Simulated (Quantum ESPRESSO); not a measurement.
# GaAs, zinc blende or diamond type, strained in the (001) plane, stepped through biaxial strain in the plane, part 3 of 6

Wanted: a table for GaAs, zinc blende or diamond type, strained in the (001) plane against biaxial strain in the plane, and what can be fitted to it.

Quantum ESPRESSO 7.5; plane-wave DFT, PBE, GBRV ultrasoft pseudopotentials.

So far. Step 2 (Variable-cell relaxation of the reference):  The last row is no step: it is a fresh SCF in the final cell with a new plane-wave basis, +0 meV from the row before. Step 3 (Variable-cell relaxation, -4 %):  The last row is no step: it is a fresh SCF in the final cell with a new plane-wave basis, -4 meV from the row before.

### Step 5. Complex bands with pwcond.x, -4 %

Level of this step: complex band structure by pwcond; plane-wave DFT, PBE, GBRV ultrasoft pseudopotentials (Quantum ESPRESSO).

pwcond with ikind = 0 solves for the decaying states at each energy.

File m0.cbs.in:

```
&inputcond
  outdir = './out'
  prefixl = 'm0.scf'
  band_file = 'm0.cbs'
  ikind = 0
  ewind = 4.0
  epsproj = 1e-05
  nz1 = 7
  energy0 = 3.0
  denergy = -0.1
/
3
  0.00000000 0.00000000 1.00000000
  0.50000000 0.00000000 1.00000000
  0.50000000 0.50000000 1.00000000
41
```

The run is started by

```
OMP_NUM_THREADS=1 mpirun -n 4 pwcond.x -in m0.cbs.in > m0.cbs.out
```

Output:

```text
[banner, memory and clock lines left out]
Program PWCOND v.7.5 starts

          URL

     ./out/m0.scf.save/

     IMPORTANT: XC functional enforced from input :
     Exchange-correlation= PBE
                           (   1   4   3   4   0   0   0)
     Any further DFT definition will be discarded
     Please, verify this is what you really want

     Reading collected, re-writing distributed wavefunctions

===== INPUT FILE containing the left lead =====

     GEOMETRY:

     lattice parameter (alat)  =       7.3808  a.u.
     the volume                =     609.5388 (a.u.)^3
     the cross section         =      54.4759 (a.u.)^2
     l of the unit cell        =       1.5160 (alat)
     number of atoms/cell      =            4
     number of atomic types    =            2

     crystal axes: (cart. coord. in units of alat)
               a(1) = (  1.0000  0.0000  0.0000 )
               a(2) = (  0.0000  1.0000  0.0000 )
               a(3) = (  0.0000  0.0000  1.5160 )

   Cartesian axes

     site n.     atom                  positions (alat units)
          1        Ga     tau(  1)=(  0.0000  0.0000  1.5160  )
          2        As     tau(  2)=(  0.5000  0.0000  0.3790  )
          3        Ga     tau(  3)=(  0.5000  0.5000  0.7580  )
          4        As     tau(  4)=(  0.0000  0.5000  1.1370  )

     nr1s                      =           30
     nr2s                      =           30
     nr3s                      =           45
     nr1sx                     =           30
     nr2sx                     =           30
     nr3sx                     =           45
     nr1                       =           36
     nr2                       =           36
     nr3                       =           54
     nr1x                      =           36
     nr2x                      =           36
     nr3x                      =           54

 _______________________________
  Radii of nonlocal spheres:

     type       ibeta     ang. mom.          radius (alat units)
       Ga         1         0                    0.2468
       Ga         2         0                    0.2468
       Ga         3         1                    0.2468
       Ga         4         1                    0.2468
       Ga         5         2                    0.2468
       Ga         6         2                    0.2468
       As         1         0                    0.2611
       As         2         0                    0.2611
       As         3         1                    0.2611
       As         4         1                    0.2611
       As         5         2                    0.2611
       As         6         2                    0.2611
----- General information -----

----- Complex band structure calculation -----

     nrx                       =           30
     nry                       =           30
     nz1                       =            7

     energy0               =         3.0E+00
     denergy               =        -1.0E-01
     nenergy               =         41
     ecut2d                =         4.0E+01
     ewind                 =         4.0E+00
     epsproj               =         1.0E-05

     number of k_|| points=    3
                       cryst. coord.
        k(    1) = (   0.0000000   0.0000000), wk =   0.3333333
        k(    2) = (   0.5000000   0.0000000), wk =   0.3333333
        k(    3) = (   0.5000000   0.5000000), wk =   0.3333333
----- Information about left lead -----

     nocros                   =           18
     noins                    =           54
     norb                     =           90
     norbf                    =           90
     nrz                      =           45

      iorb      type   ibeta   ang. mom.   m       position (alat)
        1        1       1        0        1   taunew(   1)=(  0.0000  0.0000  0.0000)
        2        1       2        0        1   taunew(   2)=(  0.0000  0.0000  0.0000)
        3        1       3        1        1   taunew(   3)=(  0.0000  0.0000  0.0000)
        4        1       3        1        2   taunew(   4)=(  0.0000  0.0000  0.0000)
        5        1       3        1        3   taunew(   5)=(  0.0000  0.0000  0.0000)
        6        1       4        1        1   taunew(   6)=(  0.0000  0.0000  0.0000)
        7        1       4        1        2   taunew(   7)=(  0.0000  0.0000  0.0000)
        8        1       4        1        3   taunew(   8)=(  0.0000  0.0000  0.0000)
        9        1       5        2        1   taunew(   9)=(  0.0000  0.0000  0.0000)
       10        1       5        2        2   taunew(  10)=(  0.0000  0.0000  0.0000)
       11        1       5        2        3   taunew(  11)=(  0.0000  0.0000  0.0000)
       12        1       5        2        4   taunew(  12)=(  0.0000  0.0000  0.0000)
       13        1       5        2        5   taunew(  13)=(  0.0000  0.0000  0.0000)
       14        1       6        2        1   taunew(  14)=(  0.0000  0.0000  0.0000)
       15        1       6        2        2   taunew(  15)=(  0.0000  0.0000  0.0000)
       16        1       6        2        3   taunew(  16)=(  0.0000  0.0000  0.0000)
       17        1       6        2        4   taunew(  17)=(  0.0000  0.0000  0.0000)
       18        1       6        2        5   taunew(  18)=(  0.0000  0.0000  0.0000)
       19        2       1        0        1   taunew(  19)=(  0.5000  0.0000  0.3790)
       20        2       2        0        1   taunew(  20)=(  0.5000  0.0000  0.3790)
       21        2       3        1        1   taunew(  21)=(  0.5000  0.0000  0.3790)
       22        2       3        1        2   taunew(  22)=(  0.5000  0.0000  0.3790)
       23        2       3        1        3   taunew(  23)=(  0.5000  0.0000  0.3790)
       24        2       4        1        1   taunew(  24)=(  0.5000  0.0000  0.3790)
       25        2       4        1        2   taunew(  25)=(  0.5000  0.0000  0.3790)
       26        2       4        1        3   taunew(  26)=(  0.5000  0.0000  0.3790)
       27        2       5        2        1   taunew(  27)=(  0.5000  0.0000  0.3790)
       28        2       5        2        2   taunew(  28)=(  0.5000  0.0000  0.3790)
       29        2       5        2        3   taunew(  29)=(  0.5000  0.0000  0.3790)
       30        2       5        2        4   taunew(  30)=(  0.5000  0.0000  0.3790)
       31        2       5        2        5   taunew(  31)=(  0.5000  0.0000  0.3790)
       32        2       6        2        1   taunew(  32)=(  0.5000  0.0000  0.3790)
       33        2       6        2        2   taunew(  33)=(  0.5000  0.0000  0.3790)
       34        2       6        2        3   taunew(  34)=(  0.5000  0.0000  0.3790)
       35        2       6        2        4   taunew(  35)=(  0.5000  0.0000  0.3790)
       36        2       6        2        5   taunew(  36)=(  0.5000  0.0000  0.3790)
       37        1       1        0        1   taunew(  37)=(  0.5000  0.5000  0.7580)
       38        1       2        0        1   taunew(  38)=(  0.5000  0.5000  0.7580)
       39        1       3        1        1   taunew(  39)=(  0.5000  0.5000  0.7580)
       40        1       3        1        2   taunew(  40)=(  0.5000  0.5000  0.7580)
       41        1       3        1        3   taunew(  41)=(  0.5000  0.5000  0.7580)
       42        1       4        1        1   taunew(  42)=(  0.5000  0.5000  0.7580)
       43        1       4        1        2   taunew(  43)=(  0.5000  0.5000  0.7580)
       44        1       4        1        3   taunew(  44)=(  0.5000  0.5000  0.7580)
       45        1       5        2        1   taunew(  45)=(  0.5000  0.5000  0.7580)
       46        1       5        2        2   taunew(  46)=(  0.5000  0.5000  0.7580)
       47        1       5        2        3   taunew(  47)=(  0.5000  0.5000  0.7580)
       48        1       5        2        4   taunew(  48)=(  0.5000  0.5000  0.7580)
       49        1       5        2        5   taunew(  49)=(  0.5000  0.5000  0.7580)
       50        1       6        2        1   taunew(  50)=(  0.5000  0.5000  0.7580)
       51        1       6        2        2   taunew(  51)=(  0.5000  0.5000  0.7580)
       52        1       6        2        3   taunew(  52)=(  0.5000  0.5000  0.7580)
       53        1       6        2        4   taunew(  53)=(  0.5000  0.5000  0.7580)
       54        1       6        2        5   taunew(  54)=(  0.5000  0.5000  0.7580)
       55        2       1        0        1   taunew(  55)=(  0.0000  0.5000  1.1370)
       56        2       2        0        1   taunew(  56)=(  0.0000  0.5000  1.1370)
       57        2       3        1        1   taunew(  57)=(  0.0000  0.5000  1.1370)
       58        2       3        1        2   taunew(  58)=(  0.0000  0.5000  1.1370)
       59        2       3        1        3   taunew(  59)=(  0.0000  0.5000  1.1370)
       60        2       4        1        1   taunew(  60)=(  0.0000  0.5000  1.1370)
       61        2       4        1        2   taunew(  61)=(  0.0000  0.5000  1.1370)
       62        2       4        1        3   taunew(  62)=(  0.0000  0.5000  1.1370)
       63        2       5        2        1   taunew(  63)=(  0.0000  0.5000  1.1370)
       64        2       5        2        2   taunew(  64)=(  0.0000  0.5000  1.1370)
       65        2       5        2        3   taunew(  65)=(  0.0000  0.5000  1.1370)
       66        2       5        2        4   taunew(  66)=(  0.0000  0.5000  1.1370)
       67        2       5        2        5   taunew(  67)=(  0.0000  0.5000  1.1370)
       68        2       6        2        1   taunew(  68)=(  0.0000  0.5000  1.1370)
       69        2       6        2        2   taunew(  69)=(  0.0000  0.5000  1.1370)
       70        2       6        2        3   taunew(  70)=(  0.0000  0.5000  1.1370)
       71        2       6        2        4   taunew(  71)=(  0.0000  0.5000  1.1370)
       72        2       6        2        5   taunew(  72)=(  0.0000  0.5000  1.1370)
       73        1       1        0        1   taunew(  73)=(  0.0000  0.0000  1.5160)
       74        1       2        0        1   taunew(  74)=(  0.0000  0.0000  1.5160)
       75        1       3        1        1   taunew(  75)=(  0.0000  0.0000  1.5160)
       76        1       3        1        2   taunew(  76)=(  0.0000  0.0000  1.5160)
       77        1       3        1        3   taunew(  77)=(  0.0000  0.0000  1.5160)
       78        1       4        1        1   taunew(  78)=(  0.0000  0.0000  1.5160)
       79        1       4        1        2   taunew(  79)=(  0.0000  0.0000  1.5160)
       80        1       4        1        3   taunew(  80)=(  0.0000  0.0000  1.5160)
       81        1       5        2        1   taunew(  81)=(  0.0000  0.0000  1.5160)
       82        1       5        2        2   taunew(  82)=(  0.0000  0.0000  1.5160)
       83        1       5        2        3   taunew(  83)=(  0.0000  0.0000  1.5160)
       84        1       5        2        4   taunew(  84)=(  0.0000  0.0000  1.5160)
       85        1       5        2        5   taunew(  85)=(  0.0000  0.0000  1.5160)
       86        1       6        2        1   taunew(  86)=(  0.0000  0.0000  1.5160)
       87        1       6        2        2   taunew(  87)=(  0.0000  0.0000  1.5160)
       88        1       6        2        3   taunew(  88)=(  0.0000  0.0000  1.5160)
       89        1       6        2        4   taunew(  89)=(  0.0000  0.0000  1.5160)
       90        1       6        2        5   taunew(  90)=(  0.0000  0.0000  1.5160)
 ngper, shell number =          177          27
 ngper, n2d =          177         177
---  E-Ef =    3.0000000  k =    0.0000000   0.0000000
---  ie =          1  ik =          1
 Nchannels of the left tip =            3
 Right moving states:
   k1(2pi/a)   k2(2pi/a)   E-Ef (eV)
  -0.2904507  -0.0000000   3.0000000
   0.3807013   0.0000000   3.0000000
   0.4472684   0.0000000   3.0000000
 Left moving states:
   k1(2pi/a)   k2(2pi/a)   E-Ef (eV)
   0.2904507  -0.0000000   3.0000000
  -0.3807013   0.0000000   3.0000000
  -0.4472684   0.0000000   3.0000000

---  E-Ef =    2.9000000  k =    0.0000000   0.0000000
---  ie =          2  ik =          1
 Nchannels of the left tip =            1
 Right moving states:
   k1(2pi/a)   k2(2pi/a)   E-Ef (eV)
   0.4111426   0.0000000   2.9000000
 Left moving states:
   k1(2pi/a)   k2(2pi/a)   E-Ef (eV)
  -0.4111426   0.0000000   2.9000000
[... further energies and points left out ...]
---  E-Ef =   -0.9000000  k =    0.5000000   0.5000000
---  ie =         40  ik =          3
 Nchannels of the left tip =            0
 Right moving states:
   k1(2pi/a)   k2(2pi/a)   E-Ef (eV)
 Left moving states:
   k1(2pi/a)   k2(2pi/a)   E-Ef (eV)

---  E-Ef =   -1.0000000  k =    0.5000000   0.5000000
---  ie =         41  ik =          3
 Nchannels of the left tip =            0
 Right moving states:
   k1(2pi/a)   k2(2pi/a)   E-Ef (eV)
 Left moving states:
   k1(2pi/a)   k2(2pi/a)   E-Ef (eV)

Note: The following floating-point exceptions are signalling: IEEE_UNDERFLOW_FLAG
Note: The following floating-point exceptions are signalling: IEEE_UNDERFLOW_FLAG
Note: The following floating-point exceptions are signalling: IEEE_UNDERFLOW_FLAG
Note: The following floating-point exceptions are signalling: IEEE_UNDERFLOW_FLAG
```

It took 2.4 min on 4 MPI ranks of Arm Neoverse V2, shared host; peak memory 0.32 GiB.

K across = (0, 0) in the cell's reciprocal vectors; values within 0.0025 1/Å of each other count once, columns are sorted by size at each energy, a dash where no further value was kept. The Im kz of the slowest decaying states by energy, zero at the highest filled level of the SCF mesh:

```
energy (eV)  decay 1 (Å⁻¹)  decay 2 (Å⁻¹)  decay 3 (Å⁻¹)
      -1.00          0.816           1.58           1.94
      -0.90          0.801           1.58           1.93
      -0.80          0.785           1.57           1.92
      -0.70           0.77           1.56           1.91
      -0.60          0.753           1.56           1.90
      -0.50          0.737           1.55           1.89
      -0.40          0.022           0.72           1.54
      -0.20          0.042          0.685           1.53
      -0.10          0.045          0.667           1.52
       0.00          0.012          0.045          0.648
       0.10          0.041          0.092          0.629
       0.20          0.034          0.127          0.609
       0.30          0.018          0.152          0.589
       0.40          0.171          0.568           1.49
       0.50          0.187          0.545           1.48
       0.60            0.2          0.522           1.48
       0.70          0.211          0.498           1.47
       0.80           0.22          0.473           1.46
       0.90          0.228          0.446           1.45
       1.10           0.24          0.385           1.44
       1.20          0.244          0.351           1.43
       1.30          0.247          0.312           1.43
       1.40          0.249          0.267           1.42
       1.50           0.21          0.251           1.41
       1.60          0.113          0.251           1.40
       1.70           0.14          0.251           1.40
       1.80          0.124           0.25           1.39
       1.90          0.074          0.248           1.38
       2.00          0.246           1.37           1.65
       2.10          0.242           1.37           1.64
       2.20          0.239           1.36           1.62
       2.40          0.228           1.34           1.60
       2.50          0.222           1.34           1.59
       2.60          0.214           1.33           1.58
       2.70          0.027          0.206           1.32
       2.80          0.032          0.196           1.31
       2.90          0.011          0.185           1.30
       3.00          0.173           1.30           1.54
```

K across = (1/2, 0) in the cell's reciprocal vectors; values within 0.0025 1/Å of each other count once, columns are sorted by size at each energy, a dash where no further value was kept. Im kz of the slowest decaying states against energy, zero at the highest filled level of the SCF mesh:

| energy (eV) | decay 1 (Å⁻¹) | decay 2 (Å⁻¹) | decay 3 (Å⁻¹) |
| --- | --- | --- | --- |
| -1.00 | 0.124 | 1.10 | 1.94 |
| -0.90 | 0.13 | 0.342 | 1.09 |
| -0.70 | 0.138 | 0.497 | 1.06 |
| -0.60 | 0.14 | 0.535 | 1.05 |
| -0.40 | 0.142 | 0.583 | 1.03 |
| -0.30 | 0.141 | 0.599 | 1.02 |
| -0.20 | 0.139 | 0.612 | 1.00 |
| 0.00 | 0.132 | 0.63 | 0.98 |
| 0.10 | 0.127 | 0.636 | 0.967 |
| 0.20 | 0.121 | 0.641 | 0.954 |
| 0.40 | 0.102 | 0.647 | 0.928 |
| 0.50 | 0.09 | 0.649 | 0.915 |
| 0.70 | 0.047 | 0.649 | 0.888 |
| 0.80 | 0.648 | 0.874 | 1.80 |
| 0.90 | 0.647 | 0.86 | 1.79 |
| 1.10 | 0.642 | 0.831 | 1.78 |
| 1.20 | 0.639 | 0.817 | 1.77 |
| 1.30 | 0.635 | 0.802 | 1.76 |
| 1.50 | 0.626 | 0.771 | 1.74 |
| 1.60 | 0.621 | 0.755 | 1.74 |
| 1.80 | 0.61 | 0.722 | 1.72 |
| 1.90 | 0.603 | 0.705 | 1.71 |
| 2.00 | 0.597 | 0.688 | 1.70 |
| 2.20 | 0.582 | 0.651 | 1.69 |
| 2.30 | 0.574 | 0.632 | 1.68 |
| 2.40 | 0.565 | 0.612 | 1.67 |
| 2.60 | 0.547 | 0.569 | 1.65 |
| 2.70 | 0.537 | 0.545 | 1.64 |
| 2.90 | 0.493 | 0.516 | 1.62 |
| 3.00 | 0.087 | 0.463 | 0.505 |

K across = (1/2, 1/2) in the cell's reciprocal vectors; values within 0.0025 1/Å of each other count once, columns are sorted by size at each energy, a dash where no further value was kept. Im kz of the slowest decaying states against energy, zero at the highest filled level of the SCF mesh:

```csv
energy (eV),decay 1 (Å⁻¹),decay 2 (Å⁻¹),decay 3 (Å⁻¹)
-1.00,0.296,0.303,1.87
-0.80,0.292,0.298,1.86
-0.60,0.287,0.29,1.85
-0.40,0.278,1.84,1.99
-0.20,0.268,1.83,1.97
0.00,0.252,0.255,1.82
0.10,0.244,0.248,1.82
0.30,0.224,0.23,1.81
0.50,0.2,0.21,1.80
0.70,0.171,0.185,1.78
0.90,0.132,0.153,1.77
1.10,0.071,0.11,1.76
1.30,1.75,1.85,1.95
1.50,1.74,1.84,1.94
1.70,1.73,1.82,1.93
1.90,1.72,1.80,1.91
2.00,1.71,1.79,1.90
2.20,1.70,1.78,1.89
2.40,1.69,1.76,1.87
2.60,1.67,1.75,1.86
2.80,1.66,1.73,1.84
3.00,1.65,1.71,1.83
```

(Continued in part 4 of 6.)

[Logs are printed without paths, hosts, clocks, repeated set-up lines and the standing remarks that a program may print on its own settings, such as how far it seeks lower states.]

[Hosts, paths, dates, database ids (printed as entryN), source tags and the programs' standing remarks are cut or masked in the printed files.]

[Maps of the electrostatic potential energy from the unnamed code leave out the sawtooth potential of an applied field or a dipole correction, so their vacuum need not be flat; planar profiles and work functions include it.]
